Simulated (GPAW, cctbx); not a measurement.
## CdTe under hydrostatic strain (PBE): the 111 structure factor

Question: how do the X-ray and electron structure factors of 111 follow the lattice constant, and does the bonding part keep its size?

CdTe (F-43m, 8 atoms in the cube) is run at 7 fixed lattice constants; settings at the smallest: PBE, 600 eV, 6×6×6 k-points, Fermi–Dirac width 0.02 eV. All densities: GPAW, PBE, all-electron density rebuilt from PAW, static atoms, no spin–orbit coupling; “free” means superposed spherical PBE atoms. F and V are absolute values.

```
 a (Å)   d (Å)  F free (e)  F crystal (e)  ΔF (e)  V free (V)  V crystal (V)  Δρ at the bond midpoint (e/Å³)
6.3648  3.6747      250.69         250.91   +0.22       7.781          7.723                           +0.07
6.4642  3.7321      251.44         251.65   +0.21       7.484          7.430                           +0.07
6.5504  3.7819      252.07         252.26   +0.19       7.238          7.188                           +0.06
6.6300  3.8278      252.64         252.82   +0.18       7.020          6.974                           +0.06
6.7162  3.8776      253.24         253.40   +0.17       6.794          6.751                           +0.06
6.8952  3.9809      254.43         254.57   +0.13       6.353          6.318                           +0.06
```

**Problem.** Fit |V(111)| of the crystal against a and predict it at a = 6.8024 Å.

Take x = a − 6.6. Least squares by hand for |V| = A + B·x, n = 6: Σx = 0.02080, Σy = 42.3840, Σx² = 0.177766, Σxy = -0.3232. B = (nΣxy − ΣxΣy)/(nΣx² − (Σx)²) = -2.6458, A = (Σy − BΣx)/n = 7.0732. Residuals: +0.028, -0.002, -0.016, -0.020, -0.015, +0.026 V.

At x = 0.2024 the line gives 6.538 V.

A parabola through the same points has an x² coefficient of +0.6647 (r.m.s. residual 0.001, against 0.020 for the line) and gives 6.537 V.

The withheld run gives 6.537 V: the line misses by +0.001 and the parabola by 0.000 V, on a range of 1.405 V across the series. The line's close hit is chance: its residuals are curved and cross zero near this point. Its full row: a (Å) 6.8024, d (Å) 3.9274, F free (e) 253.82, F crystal (e) 253.97, ΔF (e) +0.15, V free (V) 6.577, V crystal (V) 6.537, Δρ at the bond midpoint (e/Å³) +0.06.

|V| falls by 0.175 V, or 2.5 %, for each per cent of expansion. The bonding part ΔF goes from +0.22 e at the smallest cell to +0.13 e at the largest, so it shrinks as the cell expands. In V it is worth -0.7 to -0.6 %.

Measured cost of this study's runs, whether or not they are used above (CdTe), all on 1 thread of Intel Xeon at 2.80GHz (Skylake/Cascade Lake), shared host:

| program | run | level | atoms | k-mesh | cutoff | runs | wall time |
| --- | --- | --- | --- | --- | --- | --- | --- |
| GPAW | SCF and density | PBE | 2 | 6×6×6 | 600 eV | 7 | 31 to 50 s each |
| cctbx | structure factors | – | – | – | – | 7 | 0.5 to 1.9 s each |

Each time is that of one step. Some steps read the files of earlier runs, which need not all be listed here.

[Logs are printed without paths, hosts, clocks, repeated set-up lines and the standing remarks that a program may print on its own settings, such as how far it seeks lower states.]
